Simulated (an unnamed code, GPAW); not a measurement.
# Cutoff, mesh and smearing for S/Cu(111)

Wanted: a convergence study on the slab S/Cu(111).

Program: GPAW 26.7.0 and the unnamed code. Level of theory: unnamed-code plane waves; slab in vacuum with a dipole correction, relaxation; PAW set soft_1, in the first sound run; inputs show where later runs differ. Results are calculated unless marked as measured.

## 1. Set-up

The cell holds 18 atoms: 16 Cu and 2 S. Cell: a = 5.105 Å, b = 5.105 Å, c = 26.258 Å, α = 90.0°, β = 90.0°, γ = 60.0°. Vacuum lies along c.

## 2. Relaxation

The atoms are relaxed first, since the surface dipole, and with it the work function, follows the positions of the outer layers. The lowest 8 atoms are held at bulk positions and keep their forces.

Contents of input.yaml:

```yaml
crystal:
  lattice:
    - [5.1053109602, 0.0, 0.0]
    - [2.5526554801, 4.4213289857, 0.0]
    - [0.0, 0.0, 26.2578506876]
  atoms:
    - { symbol: Cu, position: [0.0, 0.0, 0.3427546339] }
    - { symbol: Cu, position: [0.1666666666, 0.1666666666, 0.4221303032] }
    - { symbol: Cu, position: [0.3333333334, 0.3333333334, 0.5015059725] }
    - { symbol: Cu, position: [0.0, 0.0, 0.5808816417] }
    - { symbol: Cu, position: [0.0, 0.5, 0.3427546339] }
    - { symbol: Cu, position: [0.1666666666, 0.6666666667, 0.4221303032] }
    - { symbol: Cu, position: [0.3333333334, 0.8333333334, 0.5015059725] }
    - { symbol: Cu, position: [0.0, 0.5, 0.5808816417] }
    - { symbol: Cu, position: [0.5, 0.0, 0.3427546339] }
    - { symbol: Cu, position: [0.6666666666, 0.1666666666, 0.4221303032] }
    - { symbol: Cu, position: [0.8333333334, 0.3333333334, 0.5015059725] }
    - { symbol: Cu, position: [0.5, 0.0, 0.5808816417] }
    - { symbol: Cu, position: [0.5, 0.5, 0.3427546339] }
    - { symbol: Cu, position: [0.6666666666, 0.6666666667, 0.4221303032] }
    - { symbol: Cu, position: [0.8333333333, 0.8333333334, 0.5015059725] }
    - { symbol: Cu, position: [0.5, 0.5, 0.5808816417] }
    - { symbol: S, position: [0.3333333333, 0.3333333333, 0.6572453661] }
    - { symbol: S, position: [0.8333333333, 0.3333333333, 0.6572453661] }
kpoints:
  mp_grid: { grid: [7, 7, 1] }
hamiltonian:
  xc: pbe
  pseudopotentials: { kind: paw, paw: { folder: soft_1 } }
scf:
  occupations: { method: fermi_dirac, width: 0.1 }
efield:
  axis: 3
  dipole_correction: true
  ramp_width: 0.05
relax:
  f_tol: 0.02
  max_steps: 60
  constraints: [{ sites: [0, 1, 4, 5, 8, 9, 12, 13] }]
output:
  write_potential: true
  write_density: true
  volumetric_format: npy
```

The run is started by

```sh
$ dft run input.yaml --threads 4 --pin off --max-ram 8192MiB --backend cpu --events-out ev --progress --plain --runs-dir out
```

Numbers of over 12 decimals in the logs are rounded to 6 here.

The program printed:

```text
Engine: dft, x86_64-unknown-linux-gnu
Pseudopotentials: kind: paw
Pseudopotential: Cu, paw, valence charge 19, recommended cutoff 420 eV (normal), soft_1/Cu.paw
Pseudopotential: S, paw, valence charge 6, recommended cutoff 420 eV (normal), soft_1/S.paw
Functional definition: PBE
  parameter kappa = 0.804
  parameter beta = 0.066725
  exchange = pbe_x(kappa = kappa, mu = beta*pi^2/3)
  correlation = pbe_c(beta = beta)
Crystal: 18 atoms, lattice volume = 592.699 Å³
Basis set: ecut = 420 eV, 11661 PW (Γ), exchange–correlation on 72×72×360 points (8 copies of the dense FFT grid, shifted against one another)
Bands: 190, of which v1, the nominal top of the filled ones, is band 158 counted from 1 (157 counted from 0)
Symmetry: 4 space group operations
Space group: Pm (ITA 6), of the structure as read, at distance tolerance 8.4e-5 Å
k-points: 16 of 49 (time reversal used)
Non-local potential: Cu, projectors of the file, l = 0: 3, l = 1: 2, l = 2: 3, l = 3: 1
Non-local potential: S, projectors of the file, l = 0: 2, l = 1: 2, l = 2: 1
PAW form: soft (Blöchl's): semilocal exchange-correlation on the pseudo side does not see the compensation charge
PAW one-centre angular grid: Cu, 590 points (default); XC on 64 Gauss nodes
PAW one-centre angular grid: S, 110 points (default); XC on 64 Gauss nodes
Initial density: superposition of atomic densities (neutral atoms: chi_scale 0, normalization atom)
Initial wavefunctions: pseudopotential atomic-orbital guess
Functional: x = pbe(κ = 0.804, μ = 0.219515), c = pbe(β = 0.066725)
SCF iter   1: F=—  HF=-107819.210209 eV  |F-HF|=—  |Δ(HF+E_count)|=         —  Δρ=1.54e-1  dr2=9.78e1  ethr=3.10e-3  p=-0.000 e·Å  D=-3.28e-6 V/Å  ΔV_dip=0.00 eV  dr2_dipole=4.32e0  V_vac-E_F(+/−)=4.46/4.46 eV  ⟨swp⟩=8.4  Hψ=13788  notcnv=0  defer=183
efield: sawtooth ramp at fractional position 0.9750 (placed from the atoms, in the widest stretch of the axis that holds none; the zero of the levels goes with the place), width 0.0500; the density the first Hamiltonian is built on has a dipole p = -0.000 e·Å; the dipole correction subtracts the counter field D = -3.28e-6 V/Å, which shifts the + side's vacuum level by +0.00 eV against the − side's; the planar-averaged density in the ramp window peaks in size at 6.6e-5 e/Å³
preconditioner: auto → LDOS  [metal: Δε(μ)=0.004 eV  Ē_g=7.529 eV  σ=0.100 eV  W_gap=0.01  n_scr=122 (ndim 8)  ℏωp=20.9 eV  f_vac=0.588  D(μ)=8.70/eV (n_scr^D=54)  β→1.0]
SCF iter   2: F=—  HF=-107897.380753 eV  |F-HF|=—  |Δ(HF+E_count)|=    7.82e1  Δρ=2.84e-1  dr2=3.11e2  ethr=3.10e-3  p=0.053 e·Å  D=1.61e-2 V/Å  ΔV_dip=-0.42 eV  dr2_dipole=1.16e1  V_vac-E_F(+/−)=2.81/3.23 eV  ⟨swp⟩=4.0  Hψ=10325  notcnv=0  defer=272  recentre
SCF iter   3: F=—  HF=-107805.393398 eV  |F-HF|=—  |Δ(HF+E_count)|=    9.20e1  Δρ=3.62e-2  dr2=8.73e0  ethr=3.10e-3  p=-0.146 e·Å  D=-4.46e-2 V/Å  ΔV_dip=1.17 eV  dr2_dipole=1.66e0  V_vac-E_F(+/−)=5.88/4.71 eV  ⟨swp⟩=4.0  Hψ=8044  notcnv=0  defer=306
SCF iter   4: F=—  HF=-107804.355996 eV  |F-HF|=—  |Δ(HF+E_count)|=    1.04e0  Δρ=1.33e-2  dr2=1.27e0  ethr=2.76e-3  p=-0.101 e·Å  D=-3.10e-2 V/Å  ΔV_dip=0.81 eV  dr2_dipole=1.76e-1  V_vac-E_F(+/−)=5.50/4.69 eV  ⟨swp⟩=2.3  Hψ=5027  notcnv=0  defer=309
SCF iter   5: F=—  HF=-107804.229606 eV  |F-HF|=—  |Δ(HF+E_count)|=   1.26e-1  Δρ=4.33e-3  dr2=1.01e-1  ethr=4.01e-4  p=-0.107 e·Å  D=-3.27e-2 V/Å  ΔV_dip=0.86 eV  dr2_dipole=1.59e-2  V_vac-E_F(+/−)=5.64/4.78 eV  ⟨swp⟩=2.0  Hψ=5057  notcnv=0  defer=316
SCF iter   6: F=—  HF=-107804.229587 eV  |F-HF|=—  |Δ(HF+E_count)|=   1.86e-5  Δρ=1.39e-3  dr2=1.46e-2  ethr=3.18e-5  p=-0.108 e·Å  D=-3.31e-2 V/Å  ΔV_dip=0.87 eV  dr2_dipole=4.44e-3  V_vac-E_F(+/−)=5.66/4.79 eV  ⟨swp⟩=2.0  Hψ=4276  notcnv=0  defer=316
SCF iter   7: F=—  HF=-107804.235945 eV  |F-HF|=—  |Δ(HF+E_count)|=   6.36e-3  Δρ=8.84e-4  dr2=5.95e-3  ethr=4.61e-6  p=-0.105 e·Å  D=-3.22e-2 V/Å  ΔV_dip=0.84 eV  dr2_dipole=8.80e-4  V_vac-E_F(+/−)=5.67/4.82 eV  ⟨swp⟩=2.1  Hψ=4322  notcnv=0  defer=316
SCF iter   8: F=—  HF=-107804.235949 eV  |F-HF|=—  |Δ(HF+E_count)|=   3.72e-6  Δρ=2.62e-4  dr2=8.00e-4  ethr=1.88e-6  p=-0.106 e·Å  D=-3.22e-2 V/Å  ΔV_dip=0.85 eV  dr2_dipole=2.23e-4  V_vac-E_F(+/−)=5.67/4.82 eV  ⟨swp⟩=2.0  Hψ=4063  notcnv=0  defer=316
SCF iter   9: F=—  HF=-107804.235997 eV  |F-HF|=—  |Δ(HF+E_count)|=   4.78e-5  Δρ=1.80e-4  dr2=1.79e-4  ethr=2.53e-7  p=-0.106 e·Å  D=-3.23e-2 V/Å  ΔV_dip=0.85 eV  dr2_dipole=8.66e-6  V_vac-E_F(+/−)=5.67/4.82 eV  ⟨swp⟩=2.0  Hψ=4180  notcnv=0  defer=316
SCF iter  10: F=—  HF=-107804.235999 eV  |F-HF|=—  |Δ(HF+E_count)|=   2.10e-6  Δρ=6.07e-5  dr2=4.52e-5  ethr=5.67e-8  p=-0.106 e·Å  D=-3.23e-2 V/Å  ΔV_dip=0.85 eV  dr2_dipole=4.79e-6  V_vac-E_F(+/−)=5.67/4.82 eV  ⟨swp⟩=2.1  Hψ=3784  notcnv=0  defer=316
SCF iter  11: F=—  HF=-107804.236015 eV  |F-HF|=—  |Δ(HF+E_count)|=   1.62e-5  Δρ=4.93e-5  dr2=1.02e-5  ethr=1.43e-8  p=-0.106 e·Å  D=-3.23e-2 V/Å  ΔV_dip=0.85 eV  dr2_dipole=1.68e-7  V_vac-E_F(+/−)=5.67/4.82 eV  ⟨swp⟩=2.3  Hψ=4351  notcnv=0  defer=316
SCF iter  12: F=-107804.236020 eV  HF=-107804.236017 eV  |F-HF|=2.84e-6  |Δ(HF+E_count)|=   1.89e-6  Δρ=1.69e-5  dr2=1.68e-6  ethr=3.16e-9  p=-0.106 e·Å  D=-3.23e-2 V/Å  ΔV_dip=0.85 eV  dr2_dipole=1.96e-8  V_vac-E_F(+/−)=5.67/4.82 eV  ⟨swp⟩=11.9  Hψ=27070  notcnv=0
SCF 1 converged in 12 iterations: F = -107804.236020 eV  dr2 = 1.68e-6
  greatest PAW one-centre occupation: 1.000 electrons in one spin orbital (limit 2), on the Cu atom at site 11 (counted from 0), in its partial waves of l = 0
relax step   1: F+E_penalty+E_count = -107804.23601962 eV  Δ(F+E_penalty+E_count) = +0.000e0 eV  max|allowed force component| = 1.202e0 eV/Å  Δτ_max = 0.0000 Å  (12 SCF iters, dr2 threshold 1.00e-5 eV, accepted)
Initial density: handed on by an earlier stage of this run
Initial wavefunctions: those handed on with the density
iter 1 solved again at ethr=1.82e-5 eV; its pass at ethr=3.10e-3 eV (dr2=5.74e-2 eV) is discarded
SCF iter   1: F=—  HF=-107804.457306 eV  |F-HF|=—  |Δ(HF+E_count)|=         —  Δρ=2.58e-3  dr2=4.49e-2  ethr=1.82e-5  p=-0.106 e·Å  D=-3.23e-2 V/Å  ΔV_dip=0.85 eV  dr2_dipole=1.20e-2  V_vac-E_F(+/−)=5.66/4.81 eV  ⟨swp⟩=2.9  Hψ=11820  notcnv=0  defer=310
[...]
relax step   6: F+E_penalty+E_count = -107804.60188874 eV  Δ(F+E_penalty+E_count) = -7.291e-6 eV  max|allowed force component| = 3.846e-2 eV/Å  Δτ_max = 0.0000 Å  (5 SCF iters, accepted)
SCF iter   1: F=—  HF=-107804.603541 eV  |F-HF|=—  |Δ(HF+E_count)|=         —  Δρ=8.00e-4  dr2=2.17e-3  ethr=6.07e-6  p=-0.080 e·Å  D=-2.45e-2 V/Å  ΔV_dip=0.64 eV  dr2_dipole=1.14e-4  V_vac-E_F(+/−)=5.46/4.81 eV  ⟨swp⟩=3.1  Hψ=7120  notcnv=0  defer=307
efield: sawtooth ramp at fractional position 0.9750 (handed on by an earlier solve), width 0.0500; the density the first Hamiltonian is built on has a dipole p = -0.080 e·Å; the dipole correction subtracts the counter field D = -2.45e-2 V/Å, which shifts the + side's vacuum level by +0.64 eV against the − side's; the planar-averaged density in the ramp window peaks in size at 6.1e-5 e/Å³
preconditioner: auto → LDOS  [metal: Δε(μ)=0.020 eV  Ē_g=8.533 eV  σ=0.100 eV  W_gap=0.05  n_scr=122 (ndim 8)  ℏωp=20.9 eV  f_vac=0.597  D(μ)=7.76/eV (n_scr^D=42)  β→1.0]
SCF iter   2: F=—  HF=-107804.602931 eV  |F-HF|=—  |Δ(HF+E_count)|=   6.10e-4  Δρ=2.94e-4  dr2=4.38e-4  ethr=6.88e-7  p=-0.080 e·Å  D=-2.43e-2 V/Å  ΔV_dip=0.64 eV  dr2_dipole=6.45e-6  V_vac-E_F(+/−)=5.45/4.81 eV  ⟨swp⟩=2.0  Hψ=5800  notcnv=0  defer=306
SCF iter   3: F=—  HF=-107804.602850 eV  |F-HF|=—  |Δ(HF+E_count)|=   8.17e-5  Δρ=2.56e-4  dr2=2.25e-4  ethr=1.38e-7  p=-0.080 e·Å  D=-2.43e-2 V/Å  ΔV_dip=0.64 eV  dr2_dipole=8.03e-7  V_vac-E_F(+/−)=5.45/4.81 eV  ⟨swp⟩=3.0  Hψ=6104  notcnv=0  defer=306
SCF iter   4: F=—  HF=-107804.602789 eV  |F-HF|=—  |Δ(HF+E_count)|=   6.07e-5  Δρ=3.43e-5  dr2=6.38e-6  ethr=7.11e-8  p=-0.080 e·Å  D=-2.43e-2 V/Å  ΔV_dip=0.64 eV  dr2_dipole=1.13e-7  V_vac-E_F(+/−)=5.45/4.81 eV  ⟨swp⟩=2.3  Hψ=5213  notcnv=0  defer=306
SCF iter   5: F=—  HF=-107804.602608 eV  |F-HF|=—  |Δ(HF+E_count)|=   1.81e-4  Δρ=3.47e-5  dr2=3.99e-6  ethr=2.02e-9  p=-0.080 e·Å  D=-2.43e-2 V/Å  ΔV_dip=0.64 eV  dr2_dipole=5.94e-10  V_vac-E_F(+/−)=5.45/4.81 eV  ⟨swp⟩=3.0  Hψ=6371  notcnv=0  defer=306
SCF iter   6: F=—  HF=-107804.602609 eV  |F-HF|=—  |Δ(HF+E_count)|=   9.73e-7  Δρ=1.21e-5  dr2=5.73e-7  ethr=1.26e-9  p=-0.080 e·Å  D=-2.43e-2 V/Å  ΔV_dip=0.64 eV  dr2_dipole=4.65e-10  V_vac-E_F(+/−)=5.45/4.81 eV  ⟨swp⟩=2.1  Hψ=4098  notcnv=0  defer=306
SCF iter   7: F=-107804.602610 eV  HF=-107804.602609 eV  |F-HF|=5.32e-7  |Δ(HF+E_count)|=   8.09e-7  Δρ=4.53e-6  dr2=9.73e-8  ethr=3.16e-11  p=-0.080 e·Å  D=-2.43e-2 V/Å  ΔV_dip=0.64 eV  dr2_dipole=3.80e-9  V_vac-E_F(+/−)=5.45/4.81 eV  ⟨swp⟩=9.1  Hψ=23404  notcnv=0
SCF 7 converged in 7 iterations: F = -107804.602610 eV  dr2 = 9.73e-8
relax step   7: F+E_penalty+E_count = -107804.60260987 eV  Δ(F+E_penalty+E_count) = -7.211e-4 eV  max|allowed force component| = 1.984e-3 eV/Å  Δτ_max = 0.0156 Å  (7 SCF iters, accepted)
NSCF: frozen V_eff on 16 k-points
the band table was solved once a step of the walk had ended and its energy, with any forces and stress, was formed, with the checks that follow a solve (15060 applications of the Hamiltonian). They found nothing against the state; the energy, forces and stress were not computed again (output.eigenvalues in the input reference)
WARN: The output density's exchange-correlation potential varies sharply where the density is thin. Do not read a vacuum level from v_tot or v_xc, or from such a field of the output density. On a cell that repeats whose density bears no net charge and no dipole along the vacuum's axis use v_es (v_loc + v_h of the components); under efield.dipole_correction with no amplitude use v_es + v_field, which holds any externa [...]
SCF converged after 7 iterations
Free energy (F): -107804.602610 eV
Harris-Foulkes:  -107804.602609 eV  (|F-HF|=5.32e-7)
Internal energy: -107804.356932 eV  (E = F + TS)
E sigma→0 (E₀):  -107804.479771 eV
Entropy (-TS):   -0.245678 eV (-13.649 meV/atom)
Fermi energy:    2.465729 eV
Dipole field:    D = -0.024349 V/Å  (p = -0.079754 e·Å, saw-weighted, corrected)
Work function:   Φ+ = 5.4531 eV   Φ− = 4.8138 eV
Levels:          The Fermi level and band energies are counted from a zero that moves with the ramp; work functions are not
--- Per-component energies (eV) ---
  E_band       = -10116.888041
  E_kinetic    = 4392.669876
  E_local      = -862285.467131  (includes V_loc(G=0)·N_el)
  E_nonlocal   = 14321.344644
  E_hartree    = 423470.309774
  E_xc         = -1275.266784
  E_vxc        = -1582.021576  (∫ρ·V_xc dr)
  E_paw        = -30265.861909  (= ΣΔE_a)
  E_vpaw       = -11898.002030  (= ΣTr[D̂ρ^β])
  E_aug_tail   = 0.015299  (compensation charges beyond the density's cutoff)
  E_efield     = 0.000971  (sawtooth field / dipole correction)
  E_vefield    = -6.217830  (∫n·V_field dr)
  E_ewald      = 343837.898328
  E_smearing   = -0.245678  (= −TS)
  E_closure    = -0.000000  (closes the sum)
  Σ components = -107804.602610   (vs F -107804.602610, Δ=0.00e0)
--- Forces (eV/Å), atoms counted from 1 ---
  atom   1  Cu     0.00000000    -0.02782598     0.01393355
  atom   2  Cu     0.00000000    -0.01199291     0.02416791
  atom   3  Cu     0.00000000    -0.00160134     0.00092978
  atom   4  Cu     0.00000000    -0.00090890    -0.00198374
  atom   5  Cu     0.00000000     0.03304466     0.01088028
  atom   6  Cu     0.00000000     0.00788708    -0.04874434
  atom   7  Cu    -0.00000000     0.00073773     0.00095429
  atom   8  Cu     0.00000000    -0.00011805     0.00162606
  atom   9  Cu     0.00000000    -0.02782598     0.01393355
  atom  10  Cu     0.00000000    -0.01199291     0.02416791
  atom  11  Cu     0.00000000    -0.00160134     0.00092978
  atom  12  Cu     0.00000000    -0.00090890    -0.00198374
  atom  13  Cu     0.00000000     0.03304466     0.01088028
  atom  14  Cu     0.00000000     0.00788708    -0.04874434
  atom  15  Cu    -0.00000000     0.00073773     0.00095429
  atom  16  Cu     0.00000000    -0.00011805     0.00162606
  atom  17  S      0.00000000     0.00076930    -0.00179570
  atom  18  S      0.00000000     0.00076930    -0.00179570
  max |Σ_I F_I| component: 6.38e-5 eV/Å
--- Band table (eV; the first three rows and the last of 16) ---
  k-point 0: bands = [... 154 lower, 1.9941, 2.1846, 2.1882, 2.6180, 2.9978, 3.2038, 3.4502, 3.5684, ... 28 higher]
  k-point 1: bands = [... 154 lower, 2.0173, 2.0500, 2.2514, 2.3342, 2.5612, 2.9875, 3.3812, 3.4735, ... 28 higher]
  k-point 2: bands = [... 154 lower, 1.7493, 2.1488, 2.3062, 2.5332, 2.7739, 2.9392, 3.2154, 3.4586, ... 28 higher]
  k-point 15: bands = [... 154 lower, 1.3197, 1.5435, 1.6990, 2.3292, 2.3643, 2.6317, 3.1523, 4.1759, ... 28 higher]
--- Relaxed structure (7 steps of the walk, 7 accepted, 0 SCFs on fresh bases) ---
  F+E_penalty+E_count = -107804.60260987 eV   max|allowed force component| = 1.984e-3 eV/Å
  atoms:
    - { symbol: Cu, position: [-2.6984587403993908e-17, 0.0, 0.3427546339] }
    - { symbol: Cu, position: [0.166667, 0.166667, 0.422130] }
    - { symbol: Cu, position: [0.332642, 0.334716, 0.501458] }
    - { symbol: Cu, position: [0.00294806, -0.00589611, 0.580312] }
    - { symbol: Cu, position: [-2.7755575615628914e-17, 0.500000, 0.3427546339] }
    - { symbol: Cu, position: [0.166667, 0.6666666667, 0.422130] }
    - { symbol: Cu, position: [0.334024, 0.831952, 0.502054] }
    - { symbol: Cu, position: [-0.00299249, 0.505985, 0.583238] }
    - { symbol: Cu, position: [0.5, 0.0, 0.3427546339] }
    - { symbol: Cu, position: [0.666667, 0.166667, 0.422130] }
    - { symbol: Cu, position: [0.832642, 0.334716, 0.501458] }
    - { symbol: Cu, position: [0.502948, -0.00589611, 0.580312] }
    - { symbol: Cu, position: [0.500000, 0.500000, 0.3427546339] }
    - { symbol: Cu, position: [0.666667, 0.6666666667, 0.422130] }
    - { symbol: Cu, position: [0.834024, 0.831952, 0.502054] }
    - { symbol: Cu, position: [0.497008, 0.505985, 0.583238] }
    - { symbol: S, position: [0.352811, 0.294378, 0.649347] }
    - { symbol: S, position: [0.852811, 0.294378, 0.649347] }
```

Run time: 3.2 min. Hardware: 4 threads of Intel Xeon 6975P-C (Granite Rapids), shared host; peak memory 3 GiB; 12 min of CPU time.

Step by step:

```
step  energy less that of the first step (eV)  largest force component (eV/Å)
   1                                   0.0000                          1.2023
   2                                  -0.2160                          0.8347
   3                                  -0.3253                          0.5007
   4                                  -0.3360                          0.3862
   5                                  -0.3659                          0.0386
   6                                  -0.3659                          0.0385
   7                                  -0.3666                          0.0020
```

The run keeps the 4 symmetry operations that it works with, so distortions that break them were not tested.

The atoms that moved most (Å):

```csv
atom,dx,dy,dz,length
S18,0.000,-0.172,-0.207,0.270
S17,0.000,-0.172,-0.207,0.270
Cu8,0.000,0.026,0.062,0.067
Cu16,0.000,0.026,0.062,0.067
Cu12,0.000,-0.026,-0.015,0.030
Cu4,0.000,-0.026,-0.015,0.030
Cu7,0.000,-0.006,0.014,0.016
Cu15,0.000,-0.006,0.014,0.016
```

Final coordinates:

```cif
data_structure
_symmetry_space_group_name_H-M 'P 1'
_symmetry_Int_Tables_number 1
_cell_length_a 5.1053
_cell_length_b 5.1053
_cell_length_c 26.2579
_cell_angle_alpha 90.000
_cell_angle_beta 90.000
_cell_angle_gamma 60.000
_cell_volume 592.70
loop_
_atom_site_label
_atom_site_type_symbol
_atom_site_fract_x
_atom_site_fract_y
_atom_site_fract_z
_atom_site_occupancy
Cu1 Cu 0.00000 0.00000 0.34275 1
Cu2 Cu 0.16667 0.16667 0.42213 1
Cu3 Cu 0.33264 0.33472 0.50146 1
Cu4 Cu 0.00295 0.99410 0.58031 1
Cu5 Cu 0.00000 0.50000 0.34275 1
Cu6 Cu 0.16667 0.66667 0.42213 1
Cu7 Cu 0.33402 0.83195 0.50205 1
Cu8 Cu 0.99701 0.50598 0.58324 1
Cu9 Cu 0.50000 0.00000 0.34275 1
Cu10 Cu 0.66667 0.16667 0.42213 1
Cu11 Cu 0.83264 0.33472 0.50146 1
Cu12 Cu 0.50295 0.99410 0.58031 1
Cu13 Cu 0.50000 0.50000 0.34275 1
Cu14 Cu 0.66667 0.66667 0.42213 1
Cu15 Cu 0.83402 0.83195 0.50205 1
Cu16 Cu 0.49701 0.50598 0.58324 1
S17 S 0.35281 0.29438 0.64935 1
S18 S 0.85281 0.29438 0.64935 1
```

Numbers from this step:

* free energy: -107804.6026 eV
* smearing term TS: 0.2457 eV
* symmetry operations: 4
* upper work function: 5.453 eV
* lower work function: 4.814 eV
* dipole along the normal: -0.07975 e·Å
* dipole field: -0.02435 V/Å
* vacuum level above: 7.919 eV
* vacuum level below: 7.280 eV

The electrostatic potential energy of an electron (with the applied field's), less the Fermi level, planar mean oscillates, so the rows of the table below give means over windows of 2.04 Å about each position, cut where the curve ends. Its maxima inside the range that stand out by 2 % of the span (Å: eV): 10.1: 0.00476, 12.1: 0.0523, 14.2: -0.0262, 16.2: -1.40. Its minima: 9.0: -19.8, 11.1: -20.1, 13.1: -19.9, 15.3: -20.1, 16.9: -5.24.

Electrostatic potential energy of an electron (with the applied field's), less the Fermi level, planar mean against z; means over each step:

| z (Å) | electrostatic potential energy of an electron (with the applied field's), less the Fermi level, planar mean (eV) |
| --- | --- |
| 1.02 | 4.87 |
| 3.06 | 4.81 |
| 5.10 | 4.81 |
| 7.14 | 3.85 |
| 9.18 | -9.72 |
| 11.22 | -9.94 |
| 13.26 | -9.87 |
| 15.30 | -10.2 |
| 17.34 | -1.37 |
| 19.38 | 5.36 |
| 21.42 | 5.45 |
| 23.46 | 5.45 |
| 25.50 | 5.41 |

The valence density, planar mean by z:

```csv
z (Å),"valence density, planar mean (e/Å³)"
5.5,2.1e-4
6.0,6.9e-4
6.5,0.00253
7.0,0.00897
7.5,0.0334
8.0,0.125
8.5,0.928
9.0,4.70
9.5,0.923
10.0,0.250
10.5,0.614
11.0,4.41
11.5,1.40
12.0,0.262
12.5,0.454
13.0,3.69
13.5,2.16
14.0,0.293
14.5,0.341
15.0,2.64
15.5,3.20
16.0,0.419
16.5,0.324
17.0,0.330
17.5,0.283
18.0,0.105
18.5,0.0222
19.0,0.00439
19.5,9.0e-4
20.0,1.2e-4
```

The relaxation lowered the energy of the cell by 0.367 eV.

[end of part 1 of 3]

[Logs are printed without paths, hosts, clocks, repeated set-up lines and the standing remarks that a program may print on its own settings, such as how far it seeks lower states.]

[Hosts, paths, dates, database ids (printed as entryN), source tags and the programs' standing remarks are cut or masked in the printed files.]
